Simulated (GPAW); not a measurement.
# RhI3 monolayer: work function by functional and basis, part 2 of 2

How far do functional and basis move the work function of RhI3 monolayer? Where a layer proves gapped, the work function hangs on where the smearing puts the Fermi level, and the band edges take its place.

GPAW 26.7.0; GPAW, PAW setups; layer in a repeated cell with vacuum, relaxation of atoms and in-plane cell (the session's first sound run).

So far, upper work function (eV): step 3 (plane waves, PBE) 4.98; step 4 (RPBE) 4.89; step 5 (GPAW, PAW setups) 5.21.

**6. Self-consistent run: xc = "LDA"**

Level of this step: GPAW, PAW setups; slab in vacuum (GPAW).

The same geometry under LDA, to see how far the functional moves the levels against the vacuum.

Contents of run.py:

```python
import json
import numpy as np
from ase import Atoms
from gpaw import GPAW, PW

slab = Atoms(
    ['I', 'I', 'I', 'Rh', 'Rh', 'I', 'I', 'I'],
    positions=[
        [4.45957, -0.00000, 9.00000],
        [-2.22979, 3.86211, 9.00000],
        [1.24331, 2.15349, 9.00000],
        [-0.00000, 4.01039, 10.51545],
        [3.47310, 2.00519, 10.51545],
        [2.48663, 0.00000, 12.03089],
        [-1.24331, 2.15349, 12.03089],
        [2.22979, 3.86211, 12.03089]],
    cell=[[6.9462, -0.0, 0.0], [-3.4731, 6.01559, 0.0], [0.0, 0.0, 21.0309]],
    pbc=[True, True, False])

slab.calc = GPAW(mode=PW(400), xc='LDA', kpts={'size': (6, 6, 1), 'gamma': True},
                 occupations={'name': 'fermi-dirac', 'width': 0.05}, nbands='160%',
                 convergence={'density': 1e-05}, maxiter=200,
                 poissonsolver={'dipolelayer': 'xy'},
                 symmetry={'tolerance': 1e-3}, txt='slab.txt')
result = {}
energy = slab.get_potential_energy()
fermi = slab.calc.get_fermi_level()
v = slab.calc.get_electrostatic_potential().mean((0, 1)) - fermi
n = slab.calc.get_pseudo_density().mean((0, 1))
L = slab.cell[2, 2]
z = np.arange(len(v)) * L / len(v)
low, high = slab.positions[:, 2].min(), slab.positions[:, 2].max()
below, above = np.interp([low - 6.8, high + 6.8], z, v)
slopes = [np.interp(x, z, np.gradient(v, z)) for x in (low - 6.8, high + 6.8)]
eps = np.array([[slab.calc.get_eigenvalues(k, s) for k in range(len(slab.calc.get_ibz_k_points()))]
                for s in range(slab.calc.get_number_of_spins())]) - fermi
top, bottom = eps[eps < 0].max(), eps[eps > 0].min()
dipole = slab.get_dipole_moment()[2]
print(f'energy {energy:.4f} eV, Fermi level {fermi:.4f} eV, dipole {dipole:.5f} e A')
print(f'potential 6.8 A off the faces, from the Fermi level: lower {below:.4f} eV, upper {above:.4f} eV')
print(f'slope of the potential there: lower {slopes[0]:.5f}, upper {slopes[1]:.5f} eV/A')
print(f'nearest levels on the mesh: {top:.4f} and {bottom:.4f} eV')
print('magnetic moment', round(slab.get_magnetic_moment(), 3))
result.update(energy=energy, fermi=fermi, dipole=dipole, below=below, above=above, slopes=slopes, edges=[top, bottom],
              z=z.tolist(), v=v.tolist(), n=n.tolist(), positions=slab.positions.tolist(),
              forces=slab.get_forces(apply_constraint=False).tolist(), moments=slab.get_magnetic_moments().tolist())
json.dump(result, open('result.json', 'w'))
```

The run is started by

```bash
> OMP_NUM_THREADS=1 OPENBLAS_NUM_THREADS=1 python run.py
```

The program printed:

```text
energy -30.8669 eV, Fermi level -2.3225 eV, dipole 0.00025 e A
potential 6.8 A off the faces, from the Fermi level: lower 5.2091 eV, upper 5.2104 eV
slope of the potential there: lower -0.00003, upper 0.00003 eV/A
nearest levels on the mesh: -0.5804 and 0.5938 eV
magnetic moment 0.0
```

Wall time 2.6 min (1 thread of Intel Xeon Platinum 8488C (Sapphire Rapids), shared host); peak memory 0.47 GiB.

Numbers from this step:

```yaml
dipole_along_the_normal: 2.45e-4 e·Å
levels_nearest_the_fermi_level_on_the_mesh: -0.5804, 0.5938 eV from the Fermi level
upper_work_function: 5.210 eV
lower_work_function: 5.209 eV
upper_ionisation_energy: 5.791 eV
```

The electrostatic potential energy of an electron (without an applied field's), less the Fermi level, planar mean by z:

| z (Å) | electrostatic potential energy of an electron (without an applied field's), less the Fermi level, planar mean (eV) |
| --- | --- |
| 0.0 | 5.21 |
| 0.5 | 5.21 |
| 1.0 | 5.21 |
| 1.5 | 5.21 |
| 2.0 | 5.21 |
| 2.5 | 5.21 |
| 3.0 | 5.21 |
| 3.5 | 5.21 |
| 4.0 | 5.21 |
| 4.5 | 5.21 |
| 5.0 | 5.21 |
| 5.5 | 5.21 |
| 6.0 | 5.20 |
| 6.5 | 5.17 |
| 7.0 | 5.05 |
| 7.5 | 4.51 |
| 8.0 | 2.22 |
| 8.5 | -5.81 |
| 9.0 | -15.5 |
| 9.5 | -6.83 |
| 10.0 | -2.48 |
| 10.5 | -5.08 |
| 11.0 | -2.61 |
| 11.5 | -6.17 |
| 12.0 | -15.5 |
| 12.5 | -6.59 |
| 13.0 | 1.97 |
| 13.5 | 4.44 |
| 14.0 | 5.03 |
| 14.5 | 5.17 |
| 15.0 | 5.20 |
| 15.5 | 5.21 |
| 16.0 | 5.21 |
| 16.5 | 5.21 |
| 17.0 | 5.21 |
| 17.5 | 5.21 |
| 18.0 | 5.21 |
| 18.5 | 5.21 |
| 19.0 | 5.21 |
| 19.5 | 5.21 |
| 20.0 | 5.21 |
| 20.5 | 5.21 |

The highest filled level lies 0.580 eV under the Fermi level, so the ionisation energy from the upper face is 5.210 + 0.580 = 5.791 eV, against 5.595 eV in the base run.

**7. Self-consistent run: xc = "revPBE"**

The same geometry under revPBE, to see how far the functional moves the levels against the vacuum.

Edit run.py of step 6 so:

```diff
@@ -19,3 +19,3 @@
 
-slab.calc = GPAW(mode=PW(400), xc='LDA', kpts={'size': (6, 6, 1), 'gamma': True},
+slab.calc = GPAW(mode=PW(400), xc='revPBE', kpts={'size': (6, 6, 1), 'gamma': True},
                  occupations={'name': 'fermi-dirac', 'width': 0.05}, nbands='160%',
```

The program printed:

```text
energy -23.2433 eV, Fermi level -1.9918 eV, dipole 0.00024 e A
potential 6.8 A off the faces, from the Fermi level: lower 4.8853 eV, upper 4.8866 eV
slope of the potential there: lower -0.00003, upper 0.00003 eV/A
nearest levels on the mesh: -0.6278 and 0.6396 eV
magnetic moment 0.0
```

Run time: 2.8 min. Hardware: 1 thread; peak memory 0.48 GiB.

This step gave:

```
dipole along the normal                    : 2.36e-4 e·Å
levels nearest the Fermi level on the mesh : -0.6278, 0.6396 eV from the Fermi level
upper work function                        : 4.887 eV
lower work function                        : 4.885 eV
upper ionisation energy                    : 5.514 eV
```

The highest filled level lies 0.628 eV under the Fermi level, so the ionisation energy from the upper face is 4.887 + 0.628 = 5.514 eV, against 5.595 eV in the base run.

**8. Self-consistent run: xc = "vdW-DF2"**

The same geometry under vdW-DF2, to see how far the functional moves the levels against the vacuum (the van der Waals functionals take revPBE setups).

Edit run.py of step 7 so:

```diff
@@ -19,3 +19,3 @@
 
-slab.calc = GPAW(mode=PW(400), xc='revPBE', kpts={'size': (6, 6, 1), 'gamma': True},
+slab.calc = GPAW(mode=PW(400), xc='vdW-DF2', kpts={'size': (6, 6, 1), 'gamma': True},
                  occupations={'name': 'fermi-dirac', 'width': 0.05}, nbands='160%',
```

The program printed:

```text
energy -832.1140 eV, Fermi level -2.3439 eV, dipole 0.00024 e A
potential 6.8 A off the faces, from the Fermi level: lower 5.3497 eV, upper 5.3509 eV
slope of the potential there: lower -0.00004, upper 0.00004 eV/A
nearest levels on the mesh: -0.6387 and 0.6554 eV
magnetic moment 0.0
```

Wall time 3.6 min (1 thread); peak memory 1.1 GiB.

Numbers from this step:

```
dipole along the normal                    : 2.35e-4 e·Å
levels nearest the Fermi level on the mesh : -0.6387, 0.6554 eV from the Fermi level
upper work function                        : 5.351 eV
lower work function                        : 5.350 eV
upper ionisation energy                    : 5.990 eV
```

Table of electrostatic potential energy of an electron (without an applied field's), less the Fermi level, planar mean by z:

| z (Å) | electrostatic potential energy of an electron (without an applied field's), less the Fermi level, planar mean (eV) |
| --- | --- |
| 0.0 | 5.35 |
| 0.5 | 5.35 |
| 1.0 | 5.35 |
| 1.5 | 5.35 |
| 2.0 | 5.35 |
| 2.5 | 5.35 |
| 3.0 | 5.35 |
| 3.5 | 5.35 |
| 4.0 | 5.35 |
| 4.5 | 5.35 |
| 5.0 | 5.35 |
| 5.5 | 5.35 |
| 6.0 | 5.34 |
| 6.5 | 5.30 |
| 7.0 | 5.15 |
| 7.5 | 4.55 |
| 8.0 | 2.15 |
| 8.5 | -6.01 |
| 9.0 | -15.8 |
| 9.5 | -7.21 |
| 10.0 | -2.89 |
| 10.5 | -5.46 |
| 11.0 | -3.02 |
| 11.5 | -6.56 |
| 12.0 | -15.8 |
| 12.5 | -6.80 |
| 13.0 | 1.89 |
| 13.5 | 4.47 |
| 14.0 | 5.13 |
| 14.5 | 5.29 |
| 15.0 | 5.34 |
| 15.5 | 5.35 |
| 16.0 | 5.35 |
| 16.5 | 5.35 |
| 17.0 | 5.35 |
| 17.5 | 5.35 |
| 18.0 | 5.35 |
| 18.5 | 5.35 |
| 19.0 | 5.35 |
| 19.5 | 5.35 |
| 20.0 | 5.35 |
| 20.5 | 5.35 |

The highest filled level lies 0.639 eV under the Fermi level, so the ionisation energy from the upper face is 5.351 + 0.639 = 5.990 eV, against 5.595 eV in the base run.

**9. Real-space grid: mode = "fd"**

A real-space grid is a second complete basis, so it checks the plane-wave result.

Edit run.py of step 8 so:

```diff
@@ -3,3 +3,3 @@
 from ase import Atoms
-from gpaw import GPAW, PW
+from gpaw import GPAW
 
@@ -19,3 +19,3 @@
 
-slab.calc = GPAW(mode=PW(400), xc='vdW-DF2', kpts={'size': (6, 6, 1), 'gamma': True},
+slab.calc = GPAW(mode='fd', h=0.18, xc='PBE', kpts={'size': (6, 6, 1), 'gamma': True},
                  occupations={'name': 'fermi-dirac', 'width': 0.05}, nbands='160%',
```

The program printed:

```text
energy -25.7271 eV, Fermi level -4.9767 eV, dipole -0.00032 e A
potential 6.8 A off the faces, from the Fermi level: lower 4.9761 eV, upper 4.9774 eV
slope of the potential there: lower -0.00000, upper 0.00000 eV/A
nearest levels on the mesh: -0.6183 and 0.6304 eV
magnetic moment 0.0
```

Run time: 10 min. Hardware: 1 thread; peak memory 1.7 GiB.

Numbers from this step:

```
dipole along the normal                    : -3.19e-4 e·Å
levels nearest the Fermi level on the mesh : -0.6183, 0.6304 eV from the Fermi level
upper work function                        : 4.977 eV
lower work function                        : 4.976 eV
upper ionisation energy                    : 5.596 eV
```

Electrostatic potential energy of an electron (without an applied field's), less the Fermi level, planar mean against z:

| z (Å) | electrostatic potential energy of an electron (without an applied field's), less the Fermi level, planar mean (eV) |
| --- | --- |
| 0 | 4.98 |
| 1 | 4.98 |
| 2 | 4.98 |
| 3 | 4.98 |
| 4 | 4.98 |
| 5 | 4.98 |
| 6 | 4.97 |
| 7 | 4.81 |
| 8 | 1.99 |
| 9 | -15.8 |
| 10 | -2.78 |
| 11 | -2.89 |
| 12 | -15.7 |
| 13 | 1.72 |
| 14 | 4.80 |
| 15 | 4.97 |
| 16 | 4.98 |
| 17 | 4.98 |
| 18 | 4.98 |
| 19 | 4.98 |
| 20 | 4.98 |

The highest filled level lies 0.618 eV under the Fermi level, so the ionisation energy from the upper face is 4.977 + 0.618 = 5.596 eV, against 5.595 eV in the base run.

**10. Atomic orbitals: mode = "lcao"**

Atom-centred orbitals end a few angstrom from the surface, which tests how much the density's tail matters.

Edit run.py of step 9 so:

```diff
@@ -19,4 +19,4 @@
 
-slab.calc = GPAW(mode='fd', h=0.18, xc='PBE', kpts={'size': (6, 6, 1), 'gamma': True},
-                 occupations={'name': 'fermi-dirac', 'width': 0.05}, nbands='160%',
+slab.calc = GPAW(mode='lcao', basis='dzp', h=0.18, xc='PBE', kpts={'size': (6, 6, 1), 'gamma': True},
+                 occupations={'name': 'fermi-dirac', 'width': 0.05}, nbands='120%',
                  convergence={'density': 1e-05}, maxiter=200,
```

The program printed:

```text
energy -23.0915 eV, Fermi level -4.6683 eV, dipole -0.00032 e A
potential 6.8 A off the faces, from the Fermi level: lower 4.6676 eV, upper 4.6689 eV
slope of the potential there: lower 0.00000, upper 0.00000 eV/A
nearest levels on the mesh: -0.6148 and 0.6367 eV
magnetic moment 0.0
```

It took 54 s on 1 thread; peak memory 0.56 GiB.

Numbers from this step:

```
levels nearest the Fermi level on the mesh : -0.6148, 0.6367 eV from the Fermi level
upper work function                        : 4.669 eV
lower work function                        : 4.668 eV
upper ionisation energy                    : 5.284 eV
```

Electrostatic potential energy of an electron (without an applied field's), less the Fermi level, planar mean against z:

z (Å), electrostatic potential energy of an electron (without an applied field's), less the Fermi level, planar mean (eV) and a bar from the least value:
```
        0        4.7 ##############################
        1        4.7 ##############################
        2        4.7 ##############################
        3        4.7 ##############################
        4        4.7 ##############################
        5        4.7 ##############################
        6        4.7 ##############################
        7        4.6 ##############################
        8        1.9 ##########################
        9      -15.9 
       10       -2.9 ###################
       11       -3.0 ###################
       12      -15.8 
       13        1.6 #########################
       14        4.6 ##############################
       15        4.7 ##############################
       16        4.7 ##############################
       17        4.7 ##############################
       18        4.7 ##############################
       19        4.7 ##############################
       20        4.7 ##############################
```

The highest filled level lies 0.615 eV under the Fermi level, so the ionisation energy from the upper face is 4.669 + 0.615 = 5.284 eV, against 5.595 eV in the base run.

**11. Cost and result by level**

Times are for 1 thread of Intel Xeon Platinum 8488C (Sapphire Rapids), shared host. The series side by side:

| no. | run | upper ionisation energy (eV) | time | memory (GiB) |
| --- | --- | --- | --- | --- |
| 1 | pw | 5.595 | 2.8 min | 0.48 |
| 2 | RPBE | 5.521 | 2.8 min | 0.48 |
| 3 | optPBE vdW | 5.833 | 3.9 min | 1.1 |
| 4 | LDA | 5.791 | 2.6 min | 0.47 |
| 5 | revPBE | 5.514 | 2.8 min | 0.48 |
| 6 | vdW DF2 | 5.990 | 3.6 min | 1.1 |
| 7 | fd | 5.596 | 10 min | 1.7 |
| 8 | lcao | 5.284 | 54 s | 0.56 |

**12. Side by side**

Results and costs are gathered.

This step: comparison of work functions, dipole and cost (GPAW 26.7.0).

Ladder, by row:

| step | code | work function, upper (eV) | work function, lower (eV) | dipole (e Å) | wall time (s) | peak memory (GiB) | threads |
| --- | --- | --- | --- | --- | --- | --- | --- |
| pw | GPAW | 4.977 | 4.975 | 2.38e-4 | 168.2 | 0.48 | 1 |
| RPBE | GPAW | 4.891 | 4.89 | 2.35e-4 | 166.2 | 0.48 | 1 |
| optPBE-vdW | GPAW | 5.209 | 5.208 | 2.36e-4 | 231.7 | 1.06 | 1 |
| LDA | GPAW | 5.21 | 5.209 | 2.45e-4 | 155.8 | 0.47 | 1 |
| revPBE | GPAW | 4.887 | 4.885 | 2.36e-4 | 165.3 | 0.48 | 1 |
| vdW-DF2 | GPAW | 5.351 | 5.35 | 2.35e-4 | 213.3 | 1.07 | 1 |
| fd | GPAW | 4.977 | 4.976 | -3.19e-4 | 606.2 | 1.72 | 1 |
| lcao | GPAW | 4.669 | 4.668 | -3.19e-4 | 54.48 | 0.56 | 1 |

**13. A changed run**

One more run, with changed settings.

This step: GPAW, PAW setups; slab in vacuum (GPAW 26.7.0).

Edit run.py of step 10 so:

```diff
@@ -3,3 +3,3 @@
 from ase import Atoms
-from gpaw import GPAW
+from gpaw import GPAW, PW
 
@@ -19,5 +19,5 @@
 
-slab.calc = GPAW(mode='lcao', basis='dzp', h=0.18, xc='PBE', kpts={'size': (6, 6, 1), 'gamma': True},
-                 occupations={'name': 'fermi-dirac', 'width': 0.05}, nbands='120%',
-                 convergence={'density': 1e-05}, maxiter=200,
+slab.calc = GPAW(mode=PW(400), xc='PBE', kpts={'size': (6, 6, 1), 'gamma': True},
+                 occupations={'name': 'fermi-dirac', 'width': 0.05}, nbands='160%',
+                 convergence={'density': 1e-05}, maxiter=75,
                  poissonsolver={'dipolelayer': 'xy'},
@@ -32,4 +32,4 @@
 low, high = slab.positions[:, 2].min(), slab.positions[:, 2].max()
-below, above = np.interp([low - 6.8, high + 6.8], z, v)
-slopes = [np.interp(x, z, np.gradient(v, z)) for x in (low - 6.8, high + 6.8)]
+below, above = np.interp([low - 1.0, high + 1.0], z, v)
+slopes = [np.interp(x, z, np.gradient(v, z)) for x in (low - 1.0, high + 1.0)]
 eps = np.array([[slab.calc.get_eigenvalues(k, s) for k in range(len(slab.calc.get_ibz_k_points()))]
@@ -39,3 +39,3 @@
 print(f'energy {energy:.4f} eV, Fermi level {fermi:.4f} eV, dipole {dipole:.5f} e A')
-print(f'potential 6.8 A off the faces, from the Fermi level: lower {below:.4f} eV, upper {above:.4f} eV')
+print(f'potential 1.0 A off the faces, from the Fermi level: lower {below:.4f} eV, upper {above:.4f} eV')
 print(f'slope of the potential there: lower {slopes[0]:.5f}, upper {slopes[1]:.5f} eV/A')
```

The program printed:

```text
energy -25.6200 eV, Fermi level -2.0756 eV, dipole 0.00024 e A
potential 1.0 A off the faces, from the Fermi level: lower 1.9797 eV, upper 1.9809 eV
slope of the potential there: lower -8.56369, upper 8.56392 eV/A
nearest levels on the mesh: -0.6184 and 0.6307 eV
magnetic moment 0.0
```

The job ended after 2.7 min (1 thread; peak memory 0.48 GiB).

The run finished. A setting was moved off its sound value on purpose, so it serves as a test and not as the result.

The fault put into the input: the potential probed 1 A off the face (probe = 1.0).

**14. What came out**

| Quantity | Value |
| --- | --- |
| work function, both faces (Fermi level placed in the gap by the smearing) | 4.98 eV |
| ionisation energy from the upper face (highest filled level on the mesh) | 5.60 eV |
| electron affinity from the upper face (lowest empty Kohn-Sham level on the mesh) | 4.35 eV |
| dipole along the normal | 2.4e-4 e Å, near the numerical noise |

With plane waves and PBE the ionisation energy from the upper face is 5.60 eV and the Kohn-Sham electron affinity 4.35 eV. The levels nearest the Fermi level on the mesh lie 1.25 eV apart, so the slab is gapped there: the smearing puts the Fermi level inside the gap, and from either face the ionisation energy is the work function plus 0.62 eV. Both are Kohn-Sham levels on the mesh, and semilocal gaps are too small, so the affinity tends to come out too large and the ionisation energy too small. Work functions of a gapped slab move with the place of the Fermi level in the gap; over the runs without a planted fault the highest filled level on the mesh lies 5.28 (lcao) to 5.99 eV (vdW-DF2) under the upper vacuum level. With elements this heavy, spin-orbit coupling can move band edges by tenths of an eV. The small printed dipole stands for a step of -1.0 meV from the lower to the upper face, and the probes find 1.3 meV; values this small are near the numerical noise of both. The layer's cell and atoms come from the relaxation; spin-orbit coupling and temperature are left out.

[Logs are printed without paths, hosts, clocks, repeated set-up lines and the standing remarks that a program may print on its own settings, such as how far it seeks lower states.]

[Hosts, paths, dates, database ids (printed as entryN), source tags and the programs' standing remarks are cut or masked in the printed files.]
